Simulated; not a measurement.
# Thickness series of a TaC/AlN/ZrN junction, part 4 of 6

How fast does the current through TaC/AlN/ZrN fall with each added layer? The lower electrode is TaC rock salt(111), the upper one ZrN rock salt(111); the barrier is AlN wurtzite(0001) (whole bilayers). In the first transport cell, after relaxation, the nearest pair of electrode and barrier is C–N at 3.13 Å, at a slant, too long for a bond, at the lower face and N–Al at 1.92 Å, along the normal, at the upper one. A gap without bonds adds to the barrier. All share a net of side 3.149 Å, which strains the lower electrode by -0.6 %, the upper one by -3.2 % and the barrier by +0.6 %, against typed lattice constants near PBE's. The first steps treat the bulk electrodes alone.

PBE DFT, plane waves, PAW files (the session's first sound run).

So far, transmission at the Fermi level (a spin, zone mean): step 5 (the open system: T(E)) 0.00600.

**6. Conductance on a fine mesh, atomic planes in the barrier 4, gap between the electrodes 7.32 Å**

Level of this step: PBE DFT, plane waves, PAW files; ballistic transmission by layer matching between semi-infinite leads.

System of this step: TaC/AlN/ZrN. The cell holds 34 atoms: 8 C, 7 Ta, 10 N, 2 Al and 7 Zr. Cell: a = 3.149 Å, b = 3.149 Å, c = 57.938 Å, α = 90.0°, β = 90.0°, γ = 120.0°. Regions: left electrode, 15 atoms (8 C and 7 Ta); barrier, 4 atoms (2 N and 2 Al); right electrode, 15 atoms (8 N and 7 Zr). Vacuum lies along c.

The conductance needs T(E) within ten thermal energies of the Fermi level, on steps under 1.5 kT, and a finer mesh (30×30), since the current can rest on few wavevectors.

input.yaml reads:

```yaml
crystal:
  lattice:
    - [3.149, 0.0, 0.0]
    - [-1.5745, 2.7271139965, 0.0]
    - [0.0, 0.0, 57.9377511664]
  atoms:
    - { symbol: C, position: [0.66666667, 0.33333333, 0.1208193252] }
    - { symbol: Ta, position: [0.0, 0.0, 0.1431981859] }
    - { symbol: C, position: [0.33333333, 0.66666667, 0.1655770465] }
    - { symbol: Ta, position: [0.66666667, 0.33333333, 0.1879559072] }
    - { symbol: C, position: [0.0, 0.0, 0.2103347679] }
    - { symbol: Ta, position: [0.33333333, 0.66666667, 0.2327136285] }
    - { symbol: C, position: [0.66666667, 0.33333333, 0.2550924892] }
    - { symbol: Ta, position: [0.0, 0.0, 0.2774713499] }
    - { symbol: C, position: [0.33333333, 0.66666667, 0.2998502105] }
    - { symbol: Ta, position: [0.66666667, 0.33333333, 0.3222290712] }
    - { symbol: C, position: [0.0, 0.0, 0.3446079319] }
    - { symbol: Ta, position: [0.33333333, 0.66666667, 0.3669867925] }
    - { symbol: C, position: [0.66666667, 0.33333333, 0.3893656532] }
    - { symbol: Ta, position: [0.0, 0.0, 0.4117445139] }
    - { symbol: C, position: [0.33333333, 0.66666667, 0.4289519459] }
    - { symbol: "N", position: [0.66666667, 0.33333333, 0.4729765185] }
    - { symbol: Al, position: [0.0, 0.0, 0.47793621] }
    - { symbol: "N", position: [0.0, 0.0, 0.5124503994] }
    - { symbol: Al, position: [0.66666667, 0.33333333, 0.522069335] }
    - { symbol: "N", position: [0.66666667, 0.33333333, 0.5552173044] }
    - { symbol: Zr, position: [0.0, 0.0, 0.5738542075] }
    - { symbol: "N", position: [0.33333333, 0.66666667, 0.5973408589] }
    - { symbol: Zr, position: [0.66666667, 0.33333333, 0.6208275102] }
    - { symbol: "N", position: [0.0, 0.0, 0.6443141615] }
    - { symbol: Zr, position: [0.33333333, 0.66666667, 0.6678008128] }
    - { symbol: "N", position: [0.66666667, 0.33333333, 0.6912874642] }
    - { symbol: Zr, position: [0.0, 0.0, 0.7147741155] }
    - { symbol: "N", position: [0.33333333, 0.66666667, 0.7382607668] }
    - { symbol: Zr, position: [0.66666667, 0.33333333, 0.7617474182] }
    - { symbol: "N", position: [0.0, 0.0, 0.7852340695] }
    - { symbol: Zr, position: [0.33333333, 0.66666667, 0.8087207208] }
    - { symbol: "N", position: [0.66666667, 0.33333333, 0.8322073721] }
    - { symbol: Zr, position: [0.0, 0.0, 0.8556940235] }
    - { symbol: "N", position: [0.33333333, 0.66666667, 0.8791806748] }
kpoints:
  mp_grid: { grid: [12, 12, 1] }
scf:
  occupations: { method: fermi_dirac, width: 0.1 }
  max_iter: 150
hamiltonian:
  xc: pbe
output:
  transmission:
    kmesh: [30, 30]
    e_range: [-0.26, 0.27]
    de: 0.0375
    leads: [[6, 8], [26, 28]]
```

Command:

```console
$ dft run input.yaml --threads 4 --pin off --max-ram 10240MiB --backend cpu --events-out ev --progress --plain --runs-dir out
```

Numbers of over 12 decimals in the logs are rounded to 6 here.

Log:

```text
[...]
Crystal: 34 atoms, lattice volume = 497.551 Å³
Basis set: ecut = 420 eV, 9613 PW (Γ)
Bands: 166, of which v1, the nominal top of the filled ones, is band 132 counted from 1 (131 counted from 0)
Symmetry: 6 space group operations
[...]
k-points: 19 of 144 (time reversal used)
[...]
SCF iter   1: F=—  HF=-105764.345698 eV  |F-HF|=—  |Δ(HF+E_count)|=         —  Δρ=2.04e-2  dr2=5.26e2  ethr=1.77e-3  ⟨swp⟩=7.1  Hψ=14204  notcnv=0  defer=47
[...]
SCF iter  13: F=-105762.788689 eV  HF=-105762.788689 eV  |F-HF|=1.03e-8  |Δ(HF+E_count)|=   8.06e-9  Δρ=1.18e-6  dr2=1.77e-8  ethr=3.80e-11  ⟨swp⟩=12.7  Hψ=9348  notcnv=0
SCF 1 converged in 13 iterations: F = -105762.788689 eV  dr2 = 1.77e-8
[...]
transmission: 422 of 4186 steps passed
transmission: 838 of 4186 steps passed
[...]
transmission: 4186 of 4186 steps passed
SCF converged after 13 iterations
Free energy (F): -105762.788689 eV
[...]
Internal energy: -105762.330120 eV  (E = F + TS)
E sigma→0 (E₀):  -105762.559404 eV
Entropy (-TS):   -0.458569 eV (-13.487 meV/atom)
Fermi energy:    11.070451 eV
[...]
--- Band table (eV; the first three rows and the last of 19) ---
  k-point 0: bands = [... 128 lower, 10.7846, 10.7846, 10.9618, 11.1273, 11.1700, 11.1700, 11.3726, 11.3726, ... 30 higher]
  k-point 1: bands = [... 128 lower, 10.8001, 10.8345, 11.0262, 11.1172, 11.2371, 11.3020, 11.4342, 11.5085, ... 30 higher]
  k-point 2: bands = [... 128 lower, 10.7703, 10.7765, 10.8709, 11.0166, 11.2016, 11.3450, 11.4334, 11.5354, ... 30 higher]
  k-point 18: bands = [... 128 lower, 11.9545, 11.9696, 11.9702, 12.0122, 12.0202, 12.0244, 12.2388, 12.4574, ... 30 higher]
--- Transmission ---
  basis      : 73 plane waves across, 46 finite elements along
  points     : 91, standing for a mesh of 30 x 30
  filling    : by the input's occupations and mesh, since the crystals that have channels conduct as metals do. If one of these is a semiconductor, that mesh has misplaced its level
[...]
filled         : 6.0 meV under the level at which it is neutral
    channels       : 1.260000e0 a spin
    conductance    : 1.1269e15 S/m² at 300 K; may be off by some 0.0 % by where its bands' edges are placed, 3.5 % from the k-mesh, 0.2 % from the distance to neutral
    slowest decay  : 0.1102 /Å at (0.3333, 0.3000)
[...]
filled         : 17.9 meV under the level at which it is neutral
    channels       : 1.266667e0 a spin
[...]
slowest decay  : 0.2119 /Å at (0.3333, 0.3000)
  junction   : crystal 0 to crystal 1, 15.96 to 41.24 Å
    transmission   : 2.135070e-1 a spin
    conductance    : 1.8957e14 S/m² at 300 K (1.8321e14 on every other point, 1.8893e14 on every other energy)
    error estimate : 0.3 % from the energy spacing and 0.0 % from band edges of the leads and from resonances (wavevectors taken as independent; lower de), 4.2 % from the k-mesh, 103.1 % from the steps of its leads' Hamiltonians or their offsets (lay more layers), 5.1 % from the distance to neutral
    resistance     : 4.3847e-3 Ω µm² beyond half of each lead's own
```

The job ended after 3.4 min (4 threads of Arm Neoverse V1, shared host; peak memory 2.6 GiB; 12 min of CPU time).

Numbers from this step:

```
free energy                                         : -105762.7887 eV
Fermi energy                                        : 11.07 eV
transmission at the Fermi level (a spin, zone mean) : 0.2135
channels of the lower lead                          : 1.26
channels of the upper lead                          : 1.267
potential step in the lower lead                    : 77.3 meV
ballistic conductance of the lower lead             : 1.13e15 S/m²
potential step in the upper lead                    : 25.3 meV
ballistic conductance of the upper lead             : 1.12e15 S/m²
junction conductance                                : 1.90e14 S/m²
error estimates by source, in the log's order       : 0.3, 0, 4.2, 103.1, 5.1 %
resistance-area product beyond the leads            : 0.004385 Ω um²
```

One spin. Transmission, zone mean against energy, zero at the Fermi level:

```
energy (eV)  transmission, zone mean
     -0.260                    0.213
     -0.223                    0.232
     -0.185                    0.246
     -0.147                    0.252
     -0.110                    0.251
     -0.072                    0.245
     -0.035                    0.229
      0.003                    0.214
      0.040                    0.187
      0.077                    0.157
      0.115                    0.127
      0.152                   0.0881
      0.190                   0.0644
      0.228                   0.0517
      0.265                   0.0423
```

One spin. Open channels, zone mean against energy, zero at the Fermi level:

```
energy (eV)  lower lead  upper lead
     -0.260        1.18        1.09
     -0.223        1.19        1.12
     -0.185        1.17        1.13
     -0.147        1.21        1.13
     -0.110        1.21        1.17
     -0.072        1.21        1.19
     -0.035        1.23        1.22
      0.003        1.26        1.27
      0.040        1.26        1.25
      0.077        1.26        1.27
      0.115        1.29        1.31
      0.152        1.31        1.32
      0.190        1.35        1.35
      0.228        1.31        1.38
      0.265        1.34        1.38
```

Transmission over k1 and k2. At 0.0025 eV from the Fermi level.

Ten even steps from '0' (0.000) to '9' (0.795), each cell a mean:
```
111222358642221111100100000011
111122358874221112100000000001
122222256446422122210000000000
222222245101453222222100000001
244443467100037543444410000000
279764578420015875457872000000
248731112961216661102585210001
124651000311111140000275311000
122244200221111111200155222111
112223542511111111115375222211
111122377911111211114886322111
111222257371111111111736532221
111122245100211111112201353222
110112356100011111111100026532
210001358410018441214920003773
200000138864346960104675435796
200000003555445672000286544565
200000000122222245300155322222
110000000011222223542364222222
110000000000121122257785222112
111000000000111112224785322211
111111122211111112112333211111
```
Columns: k1 (b1) from -0.5 to 0.467; rows upwards: k2 (b2) from -0.5 to 0.467.

G = 1.9e14 S/m² (1/G = 0.00528 Ω µm²). The largest error estimate is 103 %, from the leads' potential steps. In the worse lead the potential repeats within 77 meV, which the program flags as too much for a lead, so G carries that doubt. By hand, Landauer's formula with T at one energy: G = (e²/h) ΣT / A = 3.874e-5 S × 0.427 / 8.588 Å² = 1.9e14 S/m², with T summed over both spins. The printed value averages T over the Fermi window and is 0.98 times this.

**7. Conductance, 38 atoms**

System of this step: TaC/AlN/ZrN. The cell holds 38 atoms: 8 C, 7 Ta, 12 N, 4 Al and 7 Zr. Cell: a = 3.149 Å, b = 3.149 Å, c = 62.861 Å, α = 90.0°, β = 90.0°, γ = 120.0°. Regions: left electrode, 15 atoms (8 C and 7 Ta); barrier, 8 atoms (4 N and 4 Al); right electrode, 15 atoms (8 N and 7 Zr). Vacuum lies along c.

Barrier layers are added or taken out in the middle, and the relaxed faces stay.

input.yaml reads:

```yaml
crystal:
  lattice:
    - [3.149, 0.0, 0.0]
    - [-1.5745, 2.7271139965, 0.0]
    - [0.0, 0.0, 62.860740842]
  atoms:
    - { symbol: C, position: [0.66666667, 0.33333333, 0.1113572622] }
    - { symbol: Ta, position: [0.0, 0.0, 0.1319835043] }
    - { symbol: C, position: [0.33333333, 0.66666667, 0.1526097464] }
    - { symbol: Ta, position: [0.66666667, 0.33333333, 0.1732359886] }
    - { symbol: C, position: [0.0, 0.0, 0.1938622307] }
    - { symbol: Ta, position: [0.33333333, 0.66666667, 0.2144884728] }
    - { symbol: C, position: [0.66666667, 0.33333333, 0.2351147149] }
    - { symbol: Ta, position: [0.0, 0.0, 0.2557409571] }
    - { symbol: C, position: [0.33333333, 0.66666667, 0.2763671992] }
    - { symbol: Ta, position: [0.66666667, 0.33333333, 0.2969934413] }
    - { symbol: C, position: [0.0, 0.0, 0.3176196834] }
    - { symbol: Ta, position: [0.33333333, 0.66666667, 0.3382459256] }
    - { symbol: C, position: [0.66666667, 0.33333333, 0.3588721677] }
    - { symbol: Ta, position: [0.0, 0.0, 0.3794984098] }
    - { symbol: C, position: [0.33333333, 0.66666667, 0.3953582279] }
    - { symbol: "N", position: [0.66666667, 0.33333333, 0.4359349806] }
    - { symbol: Al, position: [0.0, 0.0, 0.4405062498] }
    - { symbol: "N", position: [0.0, 0.0, 0.4723174326] }
    - { symbol: Al, position: [0.66666667, 0.33333333, 0.4801667993] }
    - { symbol: "N", position: [0.66666667, 0.33333333, 0.511091445] }
    - { symbol: Al, position: [0.0, 0.0, 0.5198621297] }
    - { symbol: "N", position: [0.0, 0.0, 0.5506332401] }
    - { symbol: Al, position: [0.66666667, 0.33333333, 0.5594988609] }
    - { symbol: "N", position: [0.66666667, 0.33333333, 0.5900508203] }
    - { symbol: Zr, position: [0.0, 0.0, 0.6072281594] }
    - { symbol: "N", position: [0.33333333, 0.66666667, 0.6288754346] }
    - { symbol: Zr, position: [0.66666667, 0.33333333, 0.6505227099] }
    - { symbol: "N", position: [0.0, 0.0, 0.6721699852] }
    - { symbol: Zr, position: [0.33333333, 0.66666667, 0.6938172604] }
    - { symbol: "N", position: [0.66666667, 0.33333333, 0.7154645357] }
    - { symbol: Zr, position: [0.0, 0.0, 0.7371118109] }
    - { symbol: "N", position: [0.33333333, 0.66666667, 0.7587590862] }
    - { symbol: Zr, position: [0.66666667, 0.33333333, 0.7804063615] }
    - { symbol: "N", position: [0.0, 0.0, 0.8020536367] }
    - { symbol: Zr, position: [0.33333333, 0.66666667, 0.823700912] }
    - { symbol: "N", position: [0.66666667, 0.33333333, 0.8453481873] }
    - { symbol: Zr, position: [0.0, 0.0, 0.8669954625] }
    - { symbol: "N", position: [0.33333333, 0.66666667, 0.8886427378] }
kpoints:
  mp_grid: { grid: [12, 12, 1] }
scf:
  occupations: { method: fermi_dirac, width: 0.1 }
  max_iter: 150
hamiltonian:
  xc: pbe
output:
  transmission:
    kmesh: [30, 30]
    e_range: [-0.26, 0.27]
    de: 0.0375
    leads: [[6, 8], [30, 32]]
```

Log:

```text
[...]
Crystal: 38 atoms, lattice volume = 539.828 Å³
Basis set: ecut = 420 eV, 10459 PW (Γ)
Bands: 178, of which v1, the nominal top of the filled ones, is band 140 counted from 1 (139 counted from 0)
Symmetry: 6 space group operations
[...]
k-points: 19 of 144 (time reversal used)
[...]
SCF iter   1: F=—  HF=-107612.689496 eV  |F-HF|=—  |Δ(HF+E_count)|=         —  Δρ=1.95e-2  dr2=5.03e2  ethr=1.77e-3  ⟨swp⟩=7.2  Hψ=15379  notcnv=0  defer=72
[...]
SCF iter  13: F=-107611.282129 eV  HF=-107611.282129 eV  |F-HF|=4.25e-8  |Δ(HF+E_count)|=   1.20e-7  Δρ=1.80e-6  dr2=5.25e-8  ethr=3.58e-11  ⟨swp⟩=14.3  Hψ=12074  notcnv=0
SCF 1 converged in 13 iterations: F = -107611.282129 eV  dr2 = 5.25e-8
[...]
transmission: 485 of 4823 steps passed
transmission: 966 of 4823 steps passed
[...]
transmission: 4823 of 4823 steps passed
SCF converged after 13 iterations
Free energy (F): -107611.282129 eV
[...]
Internal energy: -107610.821338 eV  (E = F + TS)
E sigma→0 (E₀):  -107611.051734 eV
Entropy (-TS):   -0.460791 eV (-12.126 meV/atom)
Fermi energy:    10.826102 eV
[...]
--- Band table (eV; the first three rows and the last of 19) ---
  k-point 0: bands = [... 136 lower, 10.5395, 10.5395, 10.7595, 10.8662, 10.9218, 10.9218, 11.1272, 11.1272, ... 34 higher]
  k-point 1: bands = [... 136 lower, 10.5550, 10.6921, 10.7729, 10.8963, 10.9818, 11.0540, 11.1915, 11.2522, ... 34 higher]
  k-point 2: bands = [... 136 lower, 10.5213, 10.5311, 10.6260, 10.8456, 10.9814, 11.0893, 11.1746, 11.2903, ... 34 higher]
  k-point 18: bands = [... 136 lower, 11.7097, 11.7247, 11.7254, 11.7625, 11.7729, 11.7776, 11.9877, 12.1956, ... 34 higher]
--- Transmission ---
  basis      : 73 plane waves across, 53 finite elements along
  points     : 91, standing for a mesh of 30 x 30
[...]
filled         : 5.8 meV under the level at which it is neutral
    channels       : 1.260000e0 a spin
[...]
slowest decay  : 0.1101 /Å at (0.3333, 0.3000)
[...]
filled         : 16.2 meV under the level at which it is neutral
    channels       : 1.266667e0 a spin
[...]
slowest decay  : 0.2112 /Å at (0.3333, 0.3000)
  junction   : crystal 0 to crystal 1, 15.96 to 46.17 Å
    transmission   : 1.096384e-2 a spin
[...]
resistance     : 1.0667e-1 Ω µm² beyond half of each lead's own
```

Run time: 4.2 min. Hardware: 4 threads; peak memory 2.9 GiB; 15 min of CPU time.

Numbers from this step:

```yaml
free_energy: -107611.2821 eV
fermi_energy: 10.83 eV
transmission_at_the_fermi_level_a_spin_zone_mean: 0.01096
potential_step_in_the_lower_lead: 77.2 meV
potential_step_in_the_upper_lead: 26 meV
junction_conductance: 9.30e12 S/m²
error_estimates_by_source_in_the_log_s_order: 0.3, 0, 12.1, 153.5, 2.1 %
resistance_area_product_beyond_the_leads: 0.1067 Ω um²
```

One spin. Transmission, zone mean against energy, zero at the Fermi level:

```
energy (eV)  transmission, zone mean
     -0.260                  0.00785
     -0.223                  0.00909
     -0.185                   0.0102
     -0.147                   0.0112
     -0.110                   0.0106
     -0.072                   0.0117
     -0.035                   0.0104
      0.003                   0.0110
      0.040                  0.00943
      0.077                  0.00898
      0.115                   0.0102
      0.152                  0.00226
      0.190                  0.00157
      0.228                  0.00122
      0.265                  0.00101
```

One spin. Open channels, zone mean against energy, zero at the Fermi level:

(Unchanged from step 6.)

Transmission over k1 and k2. At 0.0025 eV from the Fermi level.

Ten even steps from '_' (0.000) to '@' (0.242), each cell a mean:
```
____________________________________________________________
____________________________________________________________
____________________________________________________________
____________________________________________________________
____________________________________________________________
____________________________________________________________
____________________________________________________________
______________________..##****..____________________________
______________________@@==::::--##::________________________
______________________@@::......::**++______________________
______________________==--....::..::++..____________________
________________________##==::......::@@____________________
__________________________++**--::::--@@..__________________
____________________________::::####%%--____________________
____________________________________________________________
____________________________________________________________
____________________________________________________________
____________________________________________________________
____________________________________________________________
____________________________________________________________
____________________________________________________________
____________________________________________________________
```
Columns: k1 (b1) from -0.5 to 0.467; rows upwards: k2 (b2) from -0.5 to 0.467.

G = 9.3e12 S/m² (1/G = 0.108 Ω µm²), 0.049 times the step before of this kind. The largest error estimate is 154 %, from the leads' potential steps. In the worse lead the potential repeats within 77 meV, which the program flags as too much for a lead, so G carries that doubt.

[end of part 4 of 6]

[Logs are printed without paths, hosts, clocks, repeated set-up lines and the standing remarks that a program may print on its own settings, such as how far it seeks lower states.]

[Hosts, paths, dates, database ids (printed as entryN), source tags and the programs' standing remarks are cut or masked in the printed files.]
